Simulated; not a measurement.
**How settings change the result for generalised stacking fault on (111) (glide set) of a Ge-Si solid solution (72 atoms)**

Aim: see how far forces, energy, pressure and gap of generalised stacking fault on (111) (glide set) of a Ge-Si solid solution (72 atoms) move when the settings change, and what each change costs. A setting counts as converged where the r.m.s. difference of forces stays under 1 % of the r.m.s. force.

Program: an electronic-structure code. Level of theory: Kohn-Sham DFT, PBE, PAW (set soft_2), plane waves. Results are calculated unless marked as measured.

## (1) The starting structure

The cell holds 72 atoms: 51 Ge and 21 Si. Its edges and angles: a = 6.849 Å, b = 11.862 Å, c = 19.704 Å, α = 90.0°, β = 83.3°, γ = 90.0°. It derives from Ge and Si. Diamond-structure Ge lattice (a = 5.5919 Å, the value set for the mixture), cell with z along [111], 1 x 3 x 2 periods; the third cell vector is tilted by 0.333 of 1/2[11-2] and lengthened by 0.2 Å, so the cell holds one fault (glide set); displaced by a Gaussian of 0.01 Å; 21 of 72 Ge sites given to Si at random (lattice constant by Vegard's rule between Ge and Si).

Limits known from the start: The host structure and its lattice constant were typed by rule, without a check against the phase diagram.

## (2) Plane-wave single point

This run is the reference for what follows, at a cutoff of 420 eV.

input.yaml reads:

```yaml
crystal:
  lattice:
    - [6.84865, 0.0, 0.0]
    - [0.0, 11.86221, 0.0]
    - [2.28286, 0.0, 19.57091]
  atoms:
    - { symbol: Ge, position: [0.49154, 0.16762, 0.0209] }
    - { symbol: Ge, position: [0.44994, 0.16677, 0.14499] }
    - { symbol: Ge, position: [0.77068, 0.16683, 0.18546] }
    - { symbol: Si, position: [0.72874, 0.16645, 0.30862] }
    - { symbol: Si, position: [0.99378, 0.00021, 0.02095] }
    - { symbol: Ge, position: [0.95191, 0.99899, 0.14373] }
    - { symbol: Si, position: [0.26931, 0.9999, 0.18511] }
    - { symbol: Ge, position: [0.22748, 0.00087, 0.31042] }
    - { symbol: Ge, position: [0.5496, 0.00085, 0.35052] }
    - { symbol: Si, position: [0.50766, 0.00022, 0.47445] }
    - { symbol: Si, position: [0.49338, 0.50021, 0.02067] }
    - { symbol: Si, position: [0.45471, 0.49971, 0.14401] }
    - { symbol: Ge, position: [0.77013, 0.50021, 0.18627] }
    - { symbol: Ge, position: [0.72915, 0.49976, 0.30857] }
    - { symbol: Si, position: [0.99338, 0.3347, 0.02084] }
    - { symbol: Ge, position: [0.95083, 0.33449, 0.14516] }
    - { symbol: Ge, position: [0.27116, 0.33224, 0.186] }
    - { symbol: Si, position: [0.22919, 0.33256, 0.30957] }
    - { symbol: Ge, position: [0.5498, 0.33365, 0.35017] }
    - { symbol: Si, position: [0.50733, 0.33388, 0.47416] }
    - { symbol: Ge, position: [0.04752, 0.16623, 0.35066] }
    - { symbol: Ge, position: [0.00682, 0.16713, 0.47498] }
    - { symbol: Si, position: [0.3279, 0.1674, 0.51569] }
    - { symbol: Si, position: [0.28961, 0.16727, 0.63986] }
    - { symbol: Ge, position: [0.60635, 0.16585, 0.68014] }
    - { symbol: Si, position: [0.56548, 0.16518, 0.80394] }
    - { symbol: Ge, position: [0.82726, 0.00054, 0.51573] }
    - { symbol: Ge, position: [0.78397, 0.0006, 0.63968] }
    - { symbol: Si, position: [0.10457, 0.99973, 0.68087] }
    - { symbol: Ge, position: [0.06623, 0.99954, 0.80449] }
    - { symbol: Ge, position: [0.38442, 0.00194, 0.84568] }
    - { symbol: Si, position: [0.34405, 0.99883, 0.96892] }
    - { symbol: Ge, position: [0.49285, 0.83278, 0.0208] }
    - { symbol: Si, position: [0.4531, 0.83254, 0.14464] }
    - { symbol: Ge, position: [0.77081, 0.83283, 0.18601] }
    - { symbol: Ge, position: [0.73245, 0.83216, 0.30854] }
    - { symbol: Ge, position: [0.9964, 0.66635, 0.02112] }
    - { symbol: Ge, position: [0.95238, 0.66772, 0.14416] }
    - { symbol: Ge, position: [0.27056, 0.6677, 0.18586] }
    - { symbol: Ge, position: [0.23161, 0.66774, 0.30956] }
    - { symbol: Ge, position: [0.54962, 0.66586, 0.35072] }
    - { symbol: Ge, position: [0.51077, 0.66727, 0.47475] }
    - { symbol: Ge, position: [0.04712, 0.50185, 0.35025] }
    - { symbol: Ge, position: [0.00565, 0.49947, 0.47455] }
    - { symbol: Ge, position: [0.33008, 0.50011, 0.51615] }
    - { symbol: Ge, position: [0.28396, 0.50034, 0.63859] }
    - { symbol: Ge, position: [0.60685, 0.49929, 0.68116] }
    - { symbol: Ge, position: [0.56479, 0.50134, 0.80385] }
    - { symbol: Si, position: [0.82819, 0.33334, 0.51632] }
    - { symbol: Si, position: [0.78717, 0.33322, 0.63928] }
    - { symbol: Ge, position: [0.10658, 0.33457, 0.67984] }
    - { symbol: Ge, position: [0.06267, 0.33329, 0.80468] }
    - { symbol: Ge, position: [0.38554, 0.33334, 0.84557] }
    - { symbol: Ge, position: [0.34237, 0.3334, 0.96947] }
    - { symbol: Ge, position: [0.88442, 0.16743, 0.8461] }
    - { symbol: Ge, position: [0.84545, 0.16669, 0.96899] }
    - { symbol: Ge, position: [0.04885, 0.83276, 0.34939] }
    - { symbol: Ge, position: [0.00695, 0.83322, 0.47452] }
    - { symbol: Ge, position: [0.32646, 0.83287, 0.51494] }
    - { symbol: Ge, position: [0.28481, 0.83405, 0.63959] }
    - { symbol: Ge, position: [0.60801, 0.83473, 0.68029] }
    - { symbol: Ge, position: [0.56556, 0.83299, 0.80497] }
    - { symbol: Ge, position: [0.82708, 0.66637, 0.51505] }
    - { symbol: Ge, position: [0.78659, 0.66774, 0.63969] }
    - { symbol: Ge, position: [0.10627, 0.66596, 0.68025] }
    - { symbol: Ge, position: [0.06592, 0.66689, 0.80435] }
    - { symbol: Ge, position: [0.38477, 0.66607, 0.84572] }
    - { symbol: Si, position: [0.3444, 0.66567, 0.96911] }
    - { symbol: Si, position: [0.88323, 0.4992, 0.8467] }
    - { symbol: Si, position: [0.84538, 0.50099, 0.96973] }
    - { symbol: Ge, position: [0.88568, 0.83368, 0.84522] }
    - { symbol: Si, position: [0.84289, 0.83374, 0.969] }
kpoints:
  mp_grid: { grid: [2, 1, 1] }
hamiltonian:
  xc: pbe
scf:
  occupations: { method: gaussian, width: 0.025 }
output:
  forces: true
  stress: true
  populations: true
  dos:
    method: { smearing: { sigma: 0.15 } }
    de: 0.1
    projected: { site_lists: { Ge: [Ge], Si: [Si] } }
  eigenvalues: true
  write_density: true
  write_potential: true
  volumetric_format: npy
  elf: true
```

The run is started by

```console
$ dft run input.yaml --threads 4 --pin off --max-ram 8192MiB --backend cpu --events-out ev --progress --plain --runs-dir out
```

Numbers of over 12 decimals in the logs are rounded to 6 here.

Log:

```text
Engine: dft, aarch64-unknown-linux-gnu
Pseudopotentials: kind: paw
Pseudopotential: Ge, paw, valence charge 14, recommended cutoff 420 eV (normal), Ge.paw
Pseudopotential: Si, paw, valence charge 4, recommended cutoff 420 eV (normal), Si.paw
[... 5 lines on functional and potentials left out ...]
Crystal: 72 atoms, lattice volume = 1589.943 Å³
Basis set: ecut = 420 eV, 31097 PW (Γ), exchange–correlation on 96×160×270 points (8 copies of the dense FFT grid, shifted against one another)
Bands: 479, of which v1, the nominal top of the filled ones, is band 399 counted from 1 (398 counted from 0)
Symmetry: 1 space group operations
Space group: P1 (ITA 1), of the structure as read, at distance tolerance 1.2e-4 Å
k-points: 2
[... 5 lines on functional and potentials left out ...]
Initial density: superposition of atomic densities (neutral atoms: chi_scale 0, normalization atom), corrected by the library's trained network
Initial wavefunctions: pseudopotential atomic-orbital guess
Functional: x = pbe(κ = 0.804, μ = 0.219515), c = pbe(β = 0.066725)
SCF iter   1: F=—  HF=-232387.832489 eV  |F-HF|=—  |Δ(HF+E_count)|=         —  Δρ=2.88e-3  dr2=3.03e-1  ethr=1.77e-3  ⟨swp⟩=6.0  Hψ=3538  notcnv=0  defer=3
preconditioner: auto → Resta (q_TF=auto, 2.432 Å⁻¹)  ε∞=2.7  [insulator: Δε(μ)=0.312 eV  Ē_g=20.340 eV  σ=0.025 eV  W_gap=1.00  n_scr=394 (ndim 8)  ℏωp=26.3 eV  f_vac=0.028  D(μ)=0.00/eV (n_scr^D=0)  ε∞_Penn≈2.7]
SCF iter   2: F=—  HF=-232387.786040 eV  |F-HF|=—  |Δ(HF+E_count)|=   4.64e-2  Δρ=1.71e-3  dr2=2.06e-1  ethr=3.79e-5  ⟨swp⟩=3.0  Hψ=1914  notcnv=0  defer=135
SCF iter   3: F=—  HF=-232387.769025 eV  |F-HF|=—  |Δ(HF+E_count)|=   1.70e-2  Δρ=1.12e-3  dr2=5.05e-2  ethr=2.58e-5  ⟨swp⟩=3.0  Hψ=1008  notcnv=0  defer=135
SCF iter   4: F=—  HF=-232387.767199 eV  |F-HF|=—  |Δ(HF+E_count)|=   1.83e-3  Δρ=6.06e-4  dr2=7.82e-3  ethr=6.32e-6  ⟨swp⟩=2.5  Hψ=1306  notcnv=0  defer=135
SCF iter   5: F=—  HF=-232387.765976 eV  |F-HF|=—  |Δ(HF+E_count)|=   1.22e-3  Δρ=2.35e-4  dr2=7.97e-4  ethr=9.80e-7  ⟨swp⟩=2.5  Hψ=1757  notcnv=0  defer=135
SCF iter   6: F=—  HF=-232387.766079 eV  |F-HF|=—  |Δ(HF+E_count)|=   1.02e-4  Δρ=7.69e-5  dr2=6.29e-4  ethr=9.98e-8  ⟨swp⟩=2.0  Hψ=1617  notcnv=0  defer=135
SCF iter   7: F=—  HF=-232387.765979 eV  |F-HF|=—  |Δ(HF+E_count)|=   9.92e-5  Δρ=3.33e-5  dr2=2.97e-5  ethr=7.89e-8  ⟨swp⟩=2.0  Hψ=998  notcnv=0  defer=135
SCF iter   8: F=—  HF=-232387.766018 eV  |F-HF|=—  |Δ(HF+E_count)|=   3.87e-5  Δρ=1.64e-5  dr2=6.06e-5  ethr=3.72e-9  ⟨swp⟩=2.0  Hψ=1688  notcnv=0  defer=139
SCF iter   9: F=—  HF=-232387.766017 eV  |F-HF|=—  |Δ(HF+E_count)|=   9.76e-7  Δρ=8.18e-6  dr2=2.64e-6  ethr=3.72e-9  ⟨swp⟩=2.0  Hψ=986  notcnv=0  defer=139
SCF iter  10: F=—  HF=-232387.766017 eV  |F-HF|=—  |Δ(HF+E_count)|=   2.85e-7  Δρ=2.99e-6  dr2=9.05e-7  ethr=3.31e-10  ⟨swp⟩=2.0  Hψ=1617  notcnv=0  defer=139
SCF iter  11: F=—  HF=-232387.766017 eV  |F-HF|=—  |Δ(HF+E_count)|=   6.31e-8  Δρ=1.47e-6  dr2=2.25e-7  ethr=1.13e-10  ⟨swp⟩=2.0  Hψ=1008  notcnv=0  defer=139
SCF iter  12: F=—  HF=-232387.766017 eV  |F-HF|=—  |Δ(HF+E_count)|=   5.21e-8  Δρ=1.03e-6  dr2=2.88e-7  ethr=1.25e-11  ⟨swp⟩=13.0  Hψ=6455  notcnv=0
SCF iter  13: F=-232387.766017 eV  HF=-232387.766017 eV  |F-HF|=1.52e-8  |Δ(HF+E_count)|=   1.56e-8  Δρ=5.12e-7  dr2=2.45e-8  ethr=1.25e-11  ⟨swp⟩=5.0  Hψ=4611  notcnv=0
SCF 1 converged in 13 iterations: F = -232387.766017 eV  dr2 = 2.45e-8
  greatest PAW one-centre occupation: 0.998 electrons in one spin orbital (limit 2), on the Ge atom at site 60 (counted from 0), in its partial waves of l = 2
SCF converged after 13 iterations
Free energy (F): -232387.766017 eV
Harris-Foulkes:  -232387.766017 eV  (|F-HF|=1.52e-8)
Internal energy: -232387.766017 eV  (E = F + TS)
E sigma→0 (E₀):  -232387.766017 eV
Fermi energy:    8.246941 eV
--- Per-component energies (eV) ---
  E_band       = -7822.213816
  E_kinetic    = 6534.223829
  E_local      = -145982.892012  (includes V_loc(G=0)·N_el)
  E_nonlocal   = 21908.766422
  E_hartree    = 65025.084186
  E_xc         = -5008.811911
  E_vxc        = -4272.691985  (∫ρ·V_xc dr)
  E_paw        = -113806.312124  (= ΣΔE_a)
  E_vpaw       = -16059.815636  (= ΣTr[D̂ρ^β])
  E_aug_tail   = 0.015741  (compensation charges beyond the density's cutoff)
  E_ewald      = -61057.840148
  E_smearing   = -0.000000  (= −TS)
  E_closure    = 0.000000  (closes the sum)
  Σ components = -232387.766017   (vs F -232387.766017, Δ=0.00e0)
--- Forces (eV/Å), atoms counted from 1 ---
  atom   1  Ge    -0.07742726    -0.45788756    -1.45604213
  atom   2  Ge    -0.14809028    -0.52124468    -0.00987963
  atom   3  Ge     0.02802072    -0.08246749     0.41654610
  atom   4  Si     0.07592161     0.07876590     0.05986271
  atom   5  Si     0.18239044    -0.33567860    -1.88463934
  atom   6  Ge     0.32855560     0.12016467    -0.17419373
  atom   7  Si     0.34699873    -0.40953547     0.07756388
  atom   8  Ge     0.15176455    -0.13720262    -0.81622761
  atom   9  Ge     0.23331476     0.13269725     0.29706524
  atom  10  Si    -0.16466345     0.36920621     0.09180906
  atom  11  Si     0.23298756     0.23702764    -1.25472826
  atom  12  Si    -0.28685969     0.06427112    -0.32314733
  atom  13  Ge    -0.34057832     0.17887559    -0.37980878
  atom  14  Ge     0.00074962     0.02341137     0.14879693
[...]
atom  71  Ge    -0.03169593    -0.07770561     0.57179296
  atom  72  Si     0.30103600     0.21333959     1.58474648
  max |Σ_I F_I| component: 1.33e-6 eV/Å
--- Stress (GPa, compression-positive) ---
        1.199738      -0.023290       0.174779
       -0.023290       4.010444      -0.015145
        0.174779      -0.015145       1.265869
  P = ⅓ Tr σ = 2.1587 GPa (21.587 kbar)
--- Band table (eV) ---
  k-point 0: bands = ["-16.9972", "-16.9870", "-16.9820", "-16.9778", [... 463 levels ...], "12.0403", "12.0771", "12.0863", "12.1117", "12.1147", "12.1262", "12.1575", "12.1770", "12.2204", "12.2498", "12.3167", "12.3310"]
  k-point 1: bands = ["-16.9962", "-16.9854", "-16.9791", "-16.9726", [... 463 levels ...], "11.8098", "11.8274", "11.8365", "11.8629", "12.1077", "12.1611", "12.1762", "12.2145", "12.2941", "12.3427", "12.4204", "12.4742"]
--- Löwdin populations: 72 sites ---
  site symbol       q [e]
     0     Ge     14.0055
     1     Ge     13.9828
     2     Ge     13.9822
[...]
71     Si      3.9463
  spilling = 0.002225 (of n_electrons = 798.000000)
```

The job ended after 1.9 min (4 threads of Arm Neoverse V1, shared host; peak memory 6.7 GiB; 7.3 min of CPU time).

In the SCF lines HF is the Harris–Foulkes energy and dr2 the Hartree energy of the density residual, in eV; the loop may stop once dr2 is under the threshold and the program's other checks hold. Hψ counts applications of the Hamiltonian.

The run gave:

* free energy: -232387.7660 eV
* free energy per atom: -3227.6079 eV/atom
* SCF cycles: 13
* pressure: 2.159 GPa
* r.m.s. force component: 0.467 eV/Å
* longest force: 1.952 eV/Å
* Fermi energy: 8.247 eV
* gap (highest filled to lowest empty level): 0.2033 eV
* spilling of the projection: 0.002225

The r.m.s. force component of 0.47 eV/Å and the pressure of 2.2 GPa set the scale for the differences below.

## (3) Γ point alone

Dropping to Γ tests how far the cell itself samples the zone.

input.yaml, the sections that differ from step 2:

```yaml
kpoints:
  mp_grid: { grid: [1, 1, 1] }
output:
  forces: true
  stress: true
  populations: true
  dos:
    method: { smearing: { sigma: 0.1 } }
    de: 0.1
    projected: { site_lists: { Ge: [Ge], Si: [Si] } }
  eigenvalues: true
# crystal, hamiltonian, scf: as in step 2
```

Log:

```text
[...]
Crystal: 72 atoms, lattice volume = 1589.943 Å³
Basis set: ecut = 420 eV, 31097 PW (Γ), exchange–correlation on 96×160×270 points (8 copies of the dense FFT grid, shifted against one another)
Bands: 479, of which v1, the nominal top of the filled ones, is band 399 counted from 1 (398 counted from 0)
Symmetry: 1 space group operations
[...]
k-points: 1
[...]
SCF iter   1: F=—  HF=-232385.945444 eV  |F-HF|=—  |Δ(HF+E_count)|=         —  Δρ=3.65e-3  dr2=4.25e-1  ethr=1.77e-3  ⟨swp⟩=6.0  Hψ=1756  notcnv=0
[...]
SCF iter  11: F=-232385.847132 eV  HF=-232385.847132 eV  |F-HF|=4.02e-8  |Δ(HF+E_count)|=   1.34e-7  Δρ=1.09e-6  dr2=7.38e-8  ethr=1.25e-11  ⟨swp⟩=10.0  Hψ=2222  notcnv=0
SCF 1 converged in 11 iterations: F = -232385.847132 eV  dr2 = 7.38e-8
[...]
SCF converged after 11 iterations
Free energy (F): -232385.847132 eV
[...]
Internal energy: -232385.847132 eV  (E = F + TS)
E sigma→0 (E₀):  -232385.847132 eV
Entropy (-TS):   -0.000000 eV (-0.000 meV/atom)
Fermi energy:    8.237665 eV
[...]
--- Forces (eV/Å), atoms counted from 1 ---
  atom   1  Ge     0.13774804    -0.49081592    -1.31571089
  atom   2  Ge     0.17237498    -0.54636223    -0.12930972
  atom   3  Ge    -0.29372424    -0.11191249     0.55543274
  atom   4  Si     0.39997355     0.11193493    -0.05226215
  atom   5  Si     0.47450143    -0.35629944    -1.78068201
  atom   6  Ge     0.64959495     0.09119010    -0.31150046
  atom   7  Si     0.04198332    -0.43002292     0.14184231
  atom   8  Ge     0.45050006    -0.14462542    -0.93504286
  atom   9  Ge    -0.06848924     0.12497246     0.42719914
  atom  10  Si     0.14046978     0.37176531    -0.00102735
  atom  11  Si     0.49539562     0.21156095    -1.13359578
  atom  12  Si     0.03660551     0.06936233    -0.43088073
  atom  13  Ge    -0.68324096     0.18692666    -0.27559856
  atom  14  Ge     0.30135798     0.00539295     0.01742414
[...]
atom  71  Ge    -0.36363612    -0.06335021     0.70940202
  atom  72  Si     0.07574900     0.23604016     1.46144657
  max |Σ_I F_I| component: 7.72e-6 eV/Å
--- Stress (GPa, compression-positive) ---
       -3.959257      -0.022472      -0.434444
       -0.022472       7.913827      -0.015992
       -0.434444      -0.015992       1.053307
  P = ⅓ Tr σ = 1.6693 GPa (16.693 kbar)
--- Band table (eV) ---
[...]
--- Löwdin populations: 72 sites ---
  site symbol       q [e]
     0     Ge     14.0076
     1     Ge     13.9809
     2     Ge     13.9842
[...]
71     Si      3.9459
  spilling = 0.002281 (of n_electrons = 798.000000)
```

Elapsed: 33 s, on 4 threads; peak memory 2.2 GiB; 2.1 min of CPU time.

Forces differ from the reference by 189 meV/Å r.m.s., 40 % of their size, far over a tolerance of 1 %; the energy by +27 meV/atom, the pressure by -0.49 GPa and the gap by -0.015 eV. The setting is coarser than the default on purpose.

## (4) Support functions medium

The cell is solved in localised support functions. The level medium gives here a grid of 30×54×90 points and a radius of 4.19 Å.

This step: Kohn-Sham DFT, PBE, PAW (set soft_2), localised support functions (medium).

input.yaml, the sections that differ from step 3:

```yaml
kpoints:
  mp_grid: { grid: [2, 1, 1] }
scf:
  occupations: { method: gaussian, width: 0.025 }
  eigensolver: { kind: { support_functions: { accuracy: medium } } }
  mixing: { beta: 0.4 }
  max_iter: 150
output:
  forces: true
  stress: true
  eigenvalues: true
# crystal, hamiltonian: as in step 3
```

Log:

```text
Warning: scf.eigensolver.kind.support_functions: disabling space-group detection — the functions' gradient is summed over unrotated k-points, so no spatial operation reduces the k-mesh or symmetrises the density; time reversal is kept, so that k and −k are solved as one point where they differ and the mesh holds both, and exact exchange and, on two spinor components, a DFT+U term hold to it where the run has them: [...]
settings of this run that can trade accuracy for cost: scf.eigensolver.kind.support_functions [...]
[...]
Crystal: 72 atoms, lattice volume = 1589.943 Å³
Basis set: ecut = 420 eV, 31097 PW (Γ), exchange–correlation on 96×160×270 points (8 copies of the dense FFT grid, shifted against one another)
Bands: 479, of which v1, the nominal top of the filled ones, is band 399 counted from 1 (398 counted from 0)
Symmetry: 1 space group operations
k-points: 2
[...]
Eigensolver: Support functions (medium, 30×54×90 points, laid for a spacing of at most 0.228497 Å, radius 4.185063 Å, 2 species' potentials softened for the grid, 2 wholly corrected for its errors in the mean over positions, 2 with the egg-box correction, energy correction by stochastic trace)
[...]
SCF iter   1: F=—  HF=-232376.504115 eV  |F-HF|=—  |Δ(HF+E_count)|=         —  Δρ=3.38e-2  dr2=1.93e1  ethr=1.00e-1
[...]
SCF iter  13: F=—  HF=-232387.826339 eV  |F-HF|=—  |Δ(HF+E_count)|=   7.63e-4  Δρ=1.08e-5  dr2=8.07e-7  ethr=1.83e-10  κ⁻¹=2.5e-6(r=7)
SCF iter  14: F=-232387.826990 eV  HF=-232387.826990 eV  |F-HF|=8.38e-9  |Δ(HF+E_count)|=   6.51e-4  Δρ=3.12e-6  dr2=1.00e-7  ethr=1.01e-10
SCF 1 converged in 14 iterations: F = -232387.842030 eV  dr2 = 1.00e-7
[...]
SCF converged after 14 iterations
Stability not checked: this state was not tested for a lower state beside it, because the mixer in use, unlike msr1, does not test its closes by its own steps (another_mixer; see scf.mixing.algorithm and scf.lower_state_search)
Free energy (F): -232387.842030 eV
[...]
Internal energy: -232387.842030 eV  (E = F + TS)
E sigma→0 (E₀):  -232387.842030 eV
Fermi energy:    8.246782 eV
[...]
Σ components = -232387.842030   (vs F -232387.842030, Δ=0.00e0)
--- Forces (eV/Å), atoms counted from 1 ---
  atom   1  Ge    -0.07757064    -0.45781087    -1.45620545
  atom   2  Ge    -0.14795701    -0.52124279    -0.01023224
  atom   3  Ge     0.02826001    -0.08245206     0.41677211
  atom   4  Si     0.07601492     0.07890486     0.06006744
[...]
atom  72  Si     0.30128925     0.21344746     1.58473969
  max |Σ_I F_I| component: 9.33e-4 eV/Å
--- Stress (GPa, compression-positive) ---
        1.207373      -0.023340       0.176436
       -0.023340       4.014638      -0.015112
        0.176435      -0.015112       1.272637
  P = ⅓ Tr σ = 2.1649 GPa (21.649 kbar)
--- Band table (eV) ---
[...]
```

Run time: 3.2 min. Hardware: 4 threads; peak memory 2.5 GiB; 12 min of CPU time.

The program notes that the band table was not solved further than the SCF left it and it switched symmetry off.

Keys that differ from the reference: support_functions.accuracy = "medium", scf.max_iter = 150 and scf.mixing.beta = 0.4.

Forces differ from the reference by 0.18 meV/Å r.m.s., 0.039 % of their size, well within a tolerance of 1 %; the energy by -1.1 meV/atom. It took 3.2 min and 14 cycles; the reference's time can't be set against it, since the two runs asked for unlike analyses. The two runs also began from different starting densities, which bears on cycles and time.

[end of part 1 of 3]

[Logs are printed without paths, hosts, clocks, repeated set-up lines and the standing remarks that a program may print on its own settings, such as how far it seeks lower states.]

[Hosts, paths, dates, database ids (printed as entryN), source tags and the programs' standing remarks are cut or masked in the printed files.]
